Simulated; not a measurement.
# 1T-VSe2 bilayer (AB) in a perpendicular field

Wanted: the out-of-plane response of the 1T-VSe2 bilayer (AB). A positive field points along +c.

Method: plane-wave DFT, PBE-D3(BJ), built-in PAW.

**1. Set-up**

The cell holds 6 atoms: 4 Se and 2 V. Its edges and angles: a = 3.330 Å, b = 3.330 Å, c = 51.184 Å, α = 90.0°, β = 90.0°, γ = 120.0°. Regions: layer 1: 1T-VSe2, 3 atoms (2 Se and 1 V); layer 2: 1T-VSe2, 3 atoms (2 Se and 1 V). Vacuum lies along c.

**2. Relaxation**

The starting cell is a guess, so the in-plane lattice and the atoms are relaxed first, with the slab cut off from its images along the normal.

Input file input.yaml:

```yaml
crystal:
  lattice:
    - [3.33, 0.0, 0.0]
    - [-1.665, 2.8838645946, 0.0]
    - [0.0, 0.0, 51.183533776]
  atoms:
    - { symbol: Se, position: [0.6666666667, 0.3333333333, 0.4014963111] }
    - { symbol: V, position: [0.0, 0.0, 0.4356065671], spin: 1.0 }
    - { symbol: Se, position: [0.3333333333, 0.6666666667, 0.4697168233] }
    - { symbol: Se, position: [0.0, 0.0, 0.5302831767] }
    - { symbol: V, position: [0.3333333333, 0.6666666667, 0.5643934329], spin: 1.0 }
    - { symbol: Se, position: [0.6666666667, 0.3333333333, 0.5985036889] }
  periodic: [true, true, false]
magnetization:
  spin_polarized: true
kpoints:
  mp_grid: { grid: [12, 12, 1] }
hamiltonian:
  xc: pbe
  dispersion: d3bj
scf:
  occupations: { method: fermi_dirac, width: 0.05 }
  convergence: { dr2_threshold: 1.0e-09 }
relax:
  f_tol: 0.004
  max_steps: 90
  cell: {}
output:
  write_potential: true
  write_density: true
  volumetric_format: npy
```

Run with:

```sh
$ dft run input.yaml --threads 4 --pin off --max-ram 12288MiB --backend cpu --events-out ev --progress --plain --runs-dir out
```

Numbers of over 12 decimals in the logs are rounded to 6 here.

The log of the run:

```text
Warning: relax.cell: scf.convergence.dr2_threshold = 1e-9 eV is looser than the 1.48754800004e-10 eV advised for a relaxation that steers and ends on the stress (1e-10 eV for each atom of the cell: 6, times the square of relax.cell.stress_2d_tol = 0.05 N/m over 20.1 Å (the atoms' height at the walk's start and 5 Å past either face), 2.490e-2 GPa, over a crystal's default 0.05). What an SCF threshold leaves in a stress goes as its square root, and in the free energy as the threshold itself, and one threshold admits the most on a small cell: [figures from the program's tests cut] Set scf.convergence.dr2_threshold to 1.48754800004e-10 eV or tighter. [rest of the remark cut]
Engine: dft, x86_64-unknown-linux-gnu
Pseudopotentials: kind: paw
Pseudopotential: Se, paw, valence charge 16, recommended cutoff 420 eV (normal), Se.paw
Pseudopotential: V, paw, valence charge 13, recommended cutoff 420 eV (normal), V.paw
Functional definition: PBE
  parameter kappa = 0.804
  parameter beta = 0.066725
  exchange = pbe_x(kappa = kappa, mu = beta*pi^2/3)
  correlation = pbe_c(beta = beta)
Crystal: 6 atoms, lattice volume = 491.529 Å³
Basis set: ecut = 420 eV, 9723 PW (Γ), exchange–correlation on 48×48×720 points (8 copies of the dense FFT grid, shifted against one another)
Bands: 56, of which v1, the nominal top of the filled ones, is band 45 counted from 1 (44 counted from 0)
Symmetry: 12 space group operations
Space group: P-3m1 (ITA 164), of the structure as read, at distance tolerance 7.9e-5 Å
Magnetic group: BNS 164.85 (UNI 1315), of the structure as read, at distance tolerance 7.9e-5 Å
k-points: 19 of 144
Non-local potential: Se, projectors of the file, l = 0: 2, l = 1: 2, l = 2: 3, l = 3: 1
Non-local potential: V, projectors of the file, l = 0: 3, l = 1: 2, l = 2: 3, l = 3: 1
PAW form: soft (Blöchl's): semilocal exchange-correlation on the pseudo side does not see the compensation charge
PAW one-centre angular grid: Se, 590 points (default); XC on 64 Gauss nodes
PAW one-centre angular grid: V, 590 points (default); XC on 64 Gauss nodes
Initial density: superposition of atomic densities (neutral atoms: chi_scale 0, normalization atom)
Starting moments: Σ|m| = 2 μB on 2 of 6 sites
Initial wavefunctions: pseudopotential atomic-orbital guess
Functional: x = pbe(κ = 0.804, μ = 0.219515), c = pbe(β = 0.066725)
iter 1 solved again at ethr=3.07e-3 eV; its pass at ethr=3.10e-3 eV (dr2=2.76e0 eV) is discarded
SCF iter   1: F=—  HF=-27707.910446 eV  |F-HF|=—  |Δ(HF+E_count)|=         —  Δρ=1.27e-2 (↑1.27e-2 ↓9.38e-3)  dr2=2.78e0  dr2_m=5.89e-2  M=1.440 μB ∫|m|=1.988 μB  β_m=0.30  ethr=3.07e-3  ⟨swp⟩=1.9  Hψ=14070  notcnv=0
Mixer restart at iter 1: flushing history
preconditioner: auto → LDOS  [metal: Δε(μ)=0.078 eV  Ē_g=7.675 eV  σ=0.050 eV  W_gap=0.36  n_scr=32 (ndim 8)  ℏωp=9.8 eV  f_vac=0.729  D(μ)=2.33/eV (n_scr^D=14)]
spin=Collinear: LDOS preconditioning applied to the charge; magnetization (m = ρ↑ − ρ↓) channel mixes plain (no charge-response kernel on spin).
SCF iter   2: F=—  HF=-27706.982280 eV  |F-HF|=—  |Δ(HF+E_count)|=   9.28e-1  Δρ=6.56e-3 (↑6.56e-3 ↓5.41e-3)  dr2=6.20e-1  dr2_m=2.37e-2  M=1.457 μB ∫|m|=2.031 μB  β_m=0.40  ethr=3.07e-3  ⟨swp⟩=3.2  Hψ=4006  notcnv=0  defer=8
SCF iter   3: F=—  HF=-27706.841637 eV  |F-HF|=—  |Δ(HF+E_count)|=   1.41e-1  Δρ=2.34e-3 (↑2.10e-3 ↓2.34e-3)  dr2=5.43e-2  dr2_m=4.96e-3  M=1.466 μB ∫|m|=2.061 μB  β_m=0.56  ethr=6.89e-4  ⟨swp⟩=3.8  Hψ=3764  notcnv=0  defer=26
SCF iter   4: F=—  HF=-27706.885732 eV  |F-HF|=—  |Δ(HF+E_count)|=         —  Δρ=5.60e-4 (↑3.93e-4 ↓5.60e-4)  dr2=1.50e-3  dr2_m=3.76e-4  M=1.474 μB ∫|m|=2.082 μB  β_m=0.56  ethr=6.03e-5  ⟨swp⟩=3.1  Hψ=4056  notcnv=0  defer=47
SCF iter   5: F=—  HF=-27706.888561 eV  |F-HF|=—  |Δ(HF+E_count)|=   2.83e-3  Δρ=3.48e-4 (↑3.43e-4 ↓3.48e-4)  dr2=1.86e-4  dr2_m=3.98e-4  M=1.494 μB ∫|m|=2.118 μB  β_m=0.78  ethr=1.67e-6  ⟨swp⟩=3.0  Hψ=3846  notcnv=0  defer=47
SCF iter   6: F=—  HF=-27706.889249 eV  |F-HF|=—  |Δ(HF+E_count)|=         —  Δρ=2.26e-4 (↑2.20e-4 ↓2.26e-4)  dr2=1.45e-5  dr2_m=2.12e-4  M=1.507 μB ∫|m|=2.147 μB  β_m=0.78  ethr=2.07e-7  ⟨swp⟩=2.8  Hψ=4204  notcnv=0  defer=48
SCF iter   7: F=—  HF=-27706.889336 eV  |F-HF|=—  |Δ(HF+E_count)|=   8.69e-5  Δρ=1.76e-4 (↑1.76e-4 ↓1.49e-4)  dr2=7.45e-6  dr2_m=1.17e-4  M=1.514 μB ∫|m|=2.162 μB  β_m=0.36  ethr=1.61e-8  ⟨swp⟩=3.3  Hψ=4595  notcnv=0  defer=48
SCF iter   8: F=—  HF=-27706.889314 eV  |F-HF|=—  |Δ(HF+E_count)|=   2.23e-5  Δρ=1.01e-4 (↑9.80e-5 ↓1.01e-4)  dr2=6.70e-6  dr2_m=3.92e-5  M=1.518 μB ∫|m|=2.169 μB  β_m=0.71  ethr=8.28e-9  ⟨swp⟩=3.0  Hψ=4464  notcnv=0  defer=48
SCF iter   9: F=—  HF=-27706.889359 eV  |F-HF|=—  |Δ(HF+E_count)|=   4.52e-5  Δρ=2.65e-5 (↑2.26e-5 ↓2.65e-5)  dr2=1.54e-6  dr2_m=2.57e-6  M=1.528 μB ∫|m|=2.190 μB  β_m=0.63  ethr=7.44e-9  ⟨swp⟩=3.1  Hψ=4699  notcnv=0  defer=51
SCF iter  10: F=—  HF=-27706.889360 eV  |F-HF|=—  |Δ(HF+E_count)|=   7.80e-7  Δρ=1.38e-5 (↑1.22e-5 ↓1.38e-5)  dr2=2.84e-7  dr2_m=7.44e-7  M=1.527 μB ∫|m|=2.188 μB  β_m=0.82  ethr=1.71e-9  ⟨swp⟩=3.0  Hψ=3398  notcnv=0  defer=51
SCF iter  11: F=—  HF=-27706.889360 eV  |F-HF|=—  |Δ(HF+E_count)|=   2.48e-7  Δρ=1.94e-6 (↑1.94e-6 ↓1.16e-6)  dr2=3.05e-8  dr2_m=7.29e-9  M=1.527 μB ∫|m|=2.187 μB  β_m=0.72  ethr=3.16e-10  ⟨swp⟩=3.2  Hψ=3768  notcnv=0  defer=51
SCF iter  12: F=—  HF=-27706.889360 eV  |F-HF|=—  |Δ(HF+E_count)|=   3.11e-8  Δρ=3.59e-7 (↑3.59e-7 ↓3.52e-7)  dr2=2.82e-10  dr2_m=4.29e-10  M=1.527 μB ∫|m|=2.187 μB  β_m=0.83  ethr=3.39e-11  ⟨swp⟩=3.2  Hψ=4264  notcnv=0  defer=51
SCF iter  13: F=-27706.889360 eV  HF=-27706.889360 eV  |F-HF|=8.80e-10  |Δ(HF+E_count)|=   1.15e-8  Δρ=9.68e-8 (↑9.68e-8 ↓6.12e-8)  dr2=1.70e-10  dr2_m=1.89e-11  M=1.527 μB ∫|m|=2.187 μB  ethr=1.00e-12  ⟨swp⟩=6.9  Hψ=13626  notcnv=0
SCF 1 converged in 13 iterations: F = -27706.889360 eV  dr2 = 1.70e-10
  greatest PAW one-centre occupation: 1.000 electrons in one spin orbital (limit 2), on the Se atom at site 3 (counted from 0), in its partial waves of l = 2
relax step   1: F+E_penalty+E_count = -27706.88935977 eV  Δ(F+E_penalty+E_count) = +0.000e0 eV  max|allowed force component| = 1.748e0 eV/Å  Δτ_max = 0.0000 Å  P = -8.792 N/m  Ω = 491.529 Å³  fix = [c, alpha, beta]  reactions: c -0.000 N/m  (13 SCF iters, accepted)
Crystal: 6 atoms, lattice volume = 486.410 Å³
Basis set: ecut = 420 eV, 9675 PW (Γ), exchange–correlation on 48×48×720 points (8 copies of the dense FFT grid, shifted against one another)
Initial density: handed on by an earlier stage of this run
[...]
relax step   4: F+E_penalty+E_count = -27707.57494764 eV  Δ(F+E_penalty+E_count) = +1.290e-3 eV  max|allowed force component| = 8.199e-2 eV/Å  Δτ_max = 0.1000 Å  P = +0.013 N/m  Ω = 477.294 Å³  energy of the carried Pulay correction = +4.967e-4 eV  fix = [c, alpha, beta]  (12 SCF iters, rejected (line search))
[...]
relax step   5: F+E_penalty+E_count = -27707.57994833 eV  Δ(F+E_penalty+E_count) = -3.711e-3 eV  max|allowed force component| = 3.730e-2 eV/Å  Δτ_max = 0.0350 Å  P = -0.228 N/m  Ω = 477.301 Å³  energy of the carried Pulay correction = +4.964e-4 eV  fix = [c, alpha, beta]  reactions: c -0.000 N/m  (12 SCF iters, accepted)
[...]
relax step   6: F+E_penalty+E_count = -27707.58039598 eV  Δ(F+E_penalty+E_count) = -4.477e-4 eV  max|allowed force component| = 1.156e-2 eV/Å  Δτ_max = 0.0095 Å  P = -0.011 N/m  Ω = 475.709 Å³  energy of the carried Pulay correction = +5.529e-4 eV  fix = [c, alpha, beta]  reactions: c -0.000 N/m  (12 SCF iters, accepted)
[...]
relax step   7: F+E_penalty+E_count = -27707.58045260 eV  Δ(F+E_penalty+E_count) = -5.662e-5 eV  max|allowed force component| = 3.275e-3 eV/Å  Δτ_max = 0.0047 Å  P = -0.002 N/m  Ω = 475.507 Å³  energy of the carried Pulay correction = +5.601e-4 eV  fix = [c, alpha, beta]  reactions: c -0.000 N/m  (10 SCF iters, accepted)
Initial wavefunctions: pseudopotential atomic-orbital guess (no wavefunctions were taken with the density)
iter 1 solved again at ethr=4.83e-7 eV; its pass at ethr=3.10e-3 eV (dr2=4.35e-4 eV) is discarded
SCF iter   1: F=—  HF=-27707.579895 eV  |F-HF|=—  |Δ(HF+E_count)|=         —  Δρ=9.96e-6 (↑9.96e-6 ↓9.83e-6)  dr2=9.86e-7  dr2_m=1.81e-9  M=0.356 μB ∫|m|=0.502 μB  β_m=0.65  ethr=4.83e-7  ⟨swp⟩=5.9  Hψ=18500  notcnv=0
preconditioner: auto → LDOS  [metal: Δε(μ)=0.022 eV  Ē_g=7.817 eV  σ=0.050 eV  W_gap=0.11  n_scr=26 (ndim 8)  ℏωp=9.9 eV  f_vac=0.746  D(μ)=4.38/eV (n_scr^D=20)]
spin=Collinear: LDOS preconditioning applied to the charge; magnetization (m = ρ↑ − ρ↓) channel mixes plain (no charge-response kernel on spin).
SCF iter   2: F=—  HF=-27707.579804 eV  |F-HF|=—  |Δ(HF+E_count)|=   9.14e-5  Δρ=5.86e-6 (↑5.86e-6 ↓5.18e-6)  dr2=3.89e-7  dr2_m=1.09e-9  M=0.356 μB ∫|m|=0.502 μB  β_m=0.48  ethr=1.10e-9  ⟨swp⟩=4.0  Hψ=5215  notcnv=0
SCF iter   3: F=—  HF=-27707.579804 eV  |F-HF|=—  |Δ(HF+E_count)|=   7.41e-8  Δρ=2.58e-6 (↑2.58e-6 ↓2.29e-6)  dr2=7.97e-8  dr2_m=3.13e-10  M=0.356 μB ∫|m|=0.502 μB  β_m=0.57  ethr=4.33e-10  ⟨swp⟩=3.6  Hψ=4687  notcnv=0
SCF iter   4: F=—  HF=-27707.579804 eV  |F-HF|=—  |Δ(HF+E_count)|=   1.46e-7  Δρ=4.72e-7 (↑4.72e-7 ↓4.31e-7)  dr2=1.28e-9  dr2_m=4.89e-11  M=0.356 μB ∫|m|=0.502 μB  β_m=0.62  ethr=8.86e-11  ⟨swp⟩=2.0  Hψ=2637  notcnv=0
SCF iter   5: F=—  HF=-27707.579804 eV  |F-HF|=—  |Δ(HF+E_count)|=   6.65e-8  Δρ=2.18e-7 (↑2.18e-7 ↓1.87e-7)  dr2=1.63e-10  dr2_m=3.81e-11  M=0.356 μB ∫|m|=0.502 μB  β_m=0.78  ethr=1.42e-12  ⟨swp⟩=3.7  Hψ=4727  notcnv=0
SCF iter   6: F=-27707.579804 eV  HF=-27707.579804 eV  |F-HF|=2.40e-10  |Δ(HF+E_count)|=   2.36e-8  Δρ=9.87e-8 (↑9.87e-8 ↓3.39e-8)  dr2=1.20e-10  dr2_m=5.93e-12  M=0.356 μB ∫|m|=0.502 μB  ethr=1.00e-12  ⟨swp⟩=12.8  Hψ=14217  notcnv=0
SCF 8 converged in 6 iterations: F = -27707.579804 eV  dr2 = 1.20e-10
relax step   8: F+E_penalty+E_count = -27707.57980394 eV  Δ(F+E_penalty+E_count) = +6.487e-4 eV  max|allowed force component| = 3.430e-3 eV/Å  Δτ_max = 0.0000 Å  P = +0.004 N/m  Ω = 475.507 Å³  fix = [c, alpha, beta]  reactions: c +0.000 N/m  stress off target by 3.98e-3 N/m on what of the cell is left free  SCF on the basis re-selected at this cell (its energy is not comparable with the rows above)  (6 SCF iters)
basis re-selected at this cell: Δ(F+E_penalty+E_count) = +6.487e-4 eV, ΔP = +0.006 N/m vs the last step (what re-selecting the basis moved, of the pressure what is left beyond the Pulay correction that the steps carried, after the strain that the cell walked since its last selection, with what the two solves' SCF thresholds leave and, on support functions, any second-order correction that the steps lacked; it is no m [...]
WARN: The output density's exchange-correlation potential varies sharply where the density is thin. Do not read a vacuum level from v_tot or v_xc, or from such a field of the output density. On a cell that repeats whose density bears no net charge and no dipole along the vacuum's axis use v_es (v_loc + v_h of the components); under efield.dipole_correction with no amplitude use v_es + v_field, which holds any externa [...]
SCF converged after 6 iterations
Magnetization: 0.3557 μB (45.1779 up, 44.8221 down)
Absolute magnetization: 0.4993 μB (∫|ρ↑−ρ↓|, with the PAW one-centre terms)
Spin contamination: 0.0048 ħ² per cell (⟨S²⟩ above its minimum at these occupations)
Per-site moments (μB) at R_I (Å): [(-0.012904, 1.021030), (0.177163, 1.016594), (-0.011170, 1.016594), (-0.011170, 1.016594), (0.177163, 1.016594), (-0.012904, 1.021030)]
Free energy (F): -27707.579804 eV
Harris-Foulkes:  -27707.579804 eV  (|F-HF|=2.40e-10)
Internal energy: -27707.543426 eV  (E = F + TS)
E sigma→0 (E₀):  -27707.561615 eV
Entropy (-TS):   -0.036378 eV (-6.063 meV/atom)
Fermi energy:    -5.005963 eV
--- Per-component energies (eV) ---
  E_band       = -3257.057450
  E_kinetic    = 1148.887838
  E_local      = -711837.766944  (includes V_loc(G=0)·N_el)
  E_nonlocal   = -2473.829302
  E_hartree    = 355075.556507
  E_xc         = -679.556625
  E_vxc        = -725.924909  (∫ρ·V_xc dr)
  E_paw        = -9870.534624  (= ΣΔE_a)
  E_vpaw       = 480.464273  (= ΣTr[D̂ρ^β])
  E_aug_tail   = -0.001833  (compensation charges beyond the density's cutoff)
  E_ewald      = 340932.048960
  E_disp       = -2.347404  (pairwise vdW)
  E_smearing   = -0.036378  (= −TS)
  E_closure    = -0.000000  (closes the sum)
  Σ components = -27707.579804   (vs F -27707.579804, Δ=0.00e0)
--- Forces (eV/Å), atoms counted from 1 ---
  atom   1  Se    -0.00000000     0.00000000    -0.00342995
  atom   2  V     -0.00000000    -0.00000000     0.00238044
  atom   3  Se     0.00000000    -0.00000000    -0.00114750
  atom   4  Se    -0.00000000     0.00000000     0.00114750
  atom   5  V      0.00000000     0.00000000    -0.00238044
  atom   6  Se     0.00000000    -0.00000000     0.00342995
  max |Σ_I F_I| component: 2.31e-18 eV/Å
--- 2D stress c σ (N/m, compression-positive) ---
        0.003975      -0.000000       0.000000
       -0.000000       0.003975       0.000000
        0.000000       0.000000       0.000000
  P = ½ c Tr σ = 0.0040 N/m
--- Band table (eV; the first three rows and the last of 38) ---
  k-point 0 ↑: bands = [... 41 lower, -5.1157, -5.1157, -5.1116, -5.1116, -4.7135, -3.9609, -3.9609, -3.8620, ... 7 higher]
  k-point 1 ↑: bands = [... 41 lower, -5.5204, -5.3263, -5.3043, -5.2040, -4.9130, -4.0573, -3.9128, -3.8506, ... 7 higher]
  k-point 2 ↑: bands = [... 41 lower, -6.1108, -5.6932, -5.6494, -5.2760, -5.1171, -4.1624, -3.8799, -3.7553, ... 7 higher]
  k-point 18 ↓: bands = [... 41 lower, -7.7228, -7.6555, -7.6555, -4.1588, -4.0235, -4.0235, -3.9270, -3.9270, ... 7 higher]
  the weakly bound empty levels are not read free of the cell's end (no_gap_told)
--- Relaxed structure (7 steps of the walk, 6 accepted, 1 SCFs on fresh bases) ---
  F+E_penalty+E_count = -27707.57980394 eV   max|allowed force component| = 3.430e-3 eV/Å   (the final SCF, on the basis selected at the relaxed cell)
  cell:  # Å, volume = 475.5070 Å³
    - [3.275277, 0, 0]
    - [-1.637638, 2.836473, 0]
    - [0, 0, 51.183533776]
  atoms:
    - { symbol: Se, position: [0.666667, 0.333333, 0.408420] }
    - { symbol: V, position: [4.57069467398512e-18, 0, 0.439624] }
    - { symbol: Se, position: [0.333333, 0.666667, 0.470502] }
    - { symbol: Se, position: [-8.935491528558988e-19, 0, 0.529498] }
    - { symbol: V, position: [0.333333, 0.666667, 0.560376] }
    - { symbol: Se, position: [0.666667, 0.333333, 0.591580] }
```

Run time: 3.1 min. Hardware: 4 threads of Intel Xeon Platinum 8375C at 2.90GHz (Ice Lake), shared host; peak memory 1.6 GiB.

Step by step:

| step | energy less that of the first step (eV) | largest force component (eV/Å) | volume (Å³) |
| --- | --- | --- | --- |
| 1 | 0.0000 | 1.7477 | 491.53 |
| 2 | -0.6312 | 0.3677 | 486.41 |
| 3 | -0.6869 | 0.0883 | 479.59 |
| 4 | -0.6856 | 0.0820 | 477.29 |
| 5 | -0.6906 | 0.0373 | 477.30 |
| 6 | -0.6910 | 0.0116 | 475.71 |
| 7 | -0.6911 | 0.0033 | 475.51 |
| 8* | -0.6904 | 0.0034 | 475.51 |

Relaxation steps marked * repeat the geometry before them on a plane-wave basis chosen anew for their cell, so energy and pressure can jump there. Relaxation step 4 was tried and not accepted.

Forces are held to the 12 operations that the run works with; a distortion that breaks them can't arise in this run.

| cell as run | before | after | change |
| --- | --- | --- | --- |
| a (Å) | 3.330 | 3.275 | -1.6 % |
| b (Å) | 3.330 | 3.275 | -1.6 % |

The atoms that moved most (Å, along periodic axes as changes of fractional coordinates times the final cell, across vacuum about the mean position):

| atom | dx | dy | dz | length |
| --- | --- | --- | --- | --- |
| Se1 | 0.000 | 0.000 | 0.354 | 0.354 |
| Se6 | 0.000 | 0.000 | -0.354 | 0.354 |
| V5 | 0.000 | 0.000 | -0.206 | 0.206 |
| V2 | 0.000 | 0.000 | 0.206 | 0.206 |
| Se3 | 0.000 | 0.000 | 0.040 | 0.040 |
| Se4 | 0.000 | 0.000 | -0.040 | 0.040 |

The relaxed structure:

```xyz
6
Lattice="3.2753 0.0000 0.0000 -1.6376 2.8365 0.0000 0.0000 0.0000 51.1835" Properties=species:S:1:pos:R:3
Se    1.6376    0.9455   20.9044
V     0.0000    0.0000   22.5015
Se    0.0000    1.8910   24.0820
Se    0.0000    0.0000   27.1016
V     0.0000    1.8910   28.6820
Se    1.6376    0.9455   30.2792
```

Numbers from this step:

```yaml
energy_at_zero_smearing: -27707.5616 eV
total_moment: 0.3557 μB
site_moments: -0.01290, 0.1772, -0.01117, -0.01117, 0.1772, -0.01290 μB
```

Site moment by atom:

| atom | site moment (μB) |
| --- | --- |
| Se1 | -0.013 |
| V2 | 0.177 |
| Se3 | -0.011 |
| Se4 | -0.011 |
| V5 | 0.177 |
| Se6 | -0.013 |

The lattice constant a goes from 3.330 to 3.275 Å.

(Part 1 of 4 ends here.)

[Logs are printed without paths, hosts, clocks, repeated set-up lines and the standing remarks that a program may print on its own settings, such as how far it seeks lower states.]

[Hosts, paths, dates, database ids (printed as entryN), source tags and the programs' standing remarks are cut or masked in the printed files.]

[Maps of the electrostatic potential energy from the program leave out the sawtooth potential of an applied field or a dipole correction, so their vacuum need not be flat; planar profiles and work functions include it.]
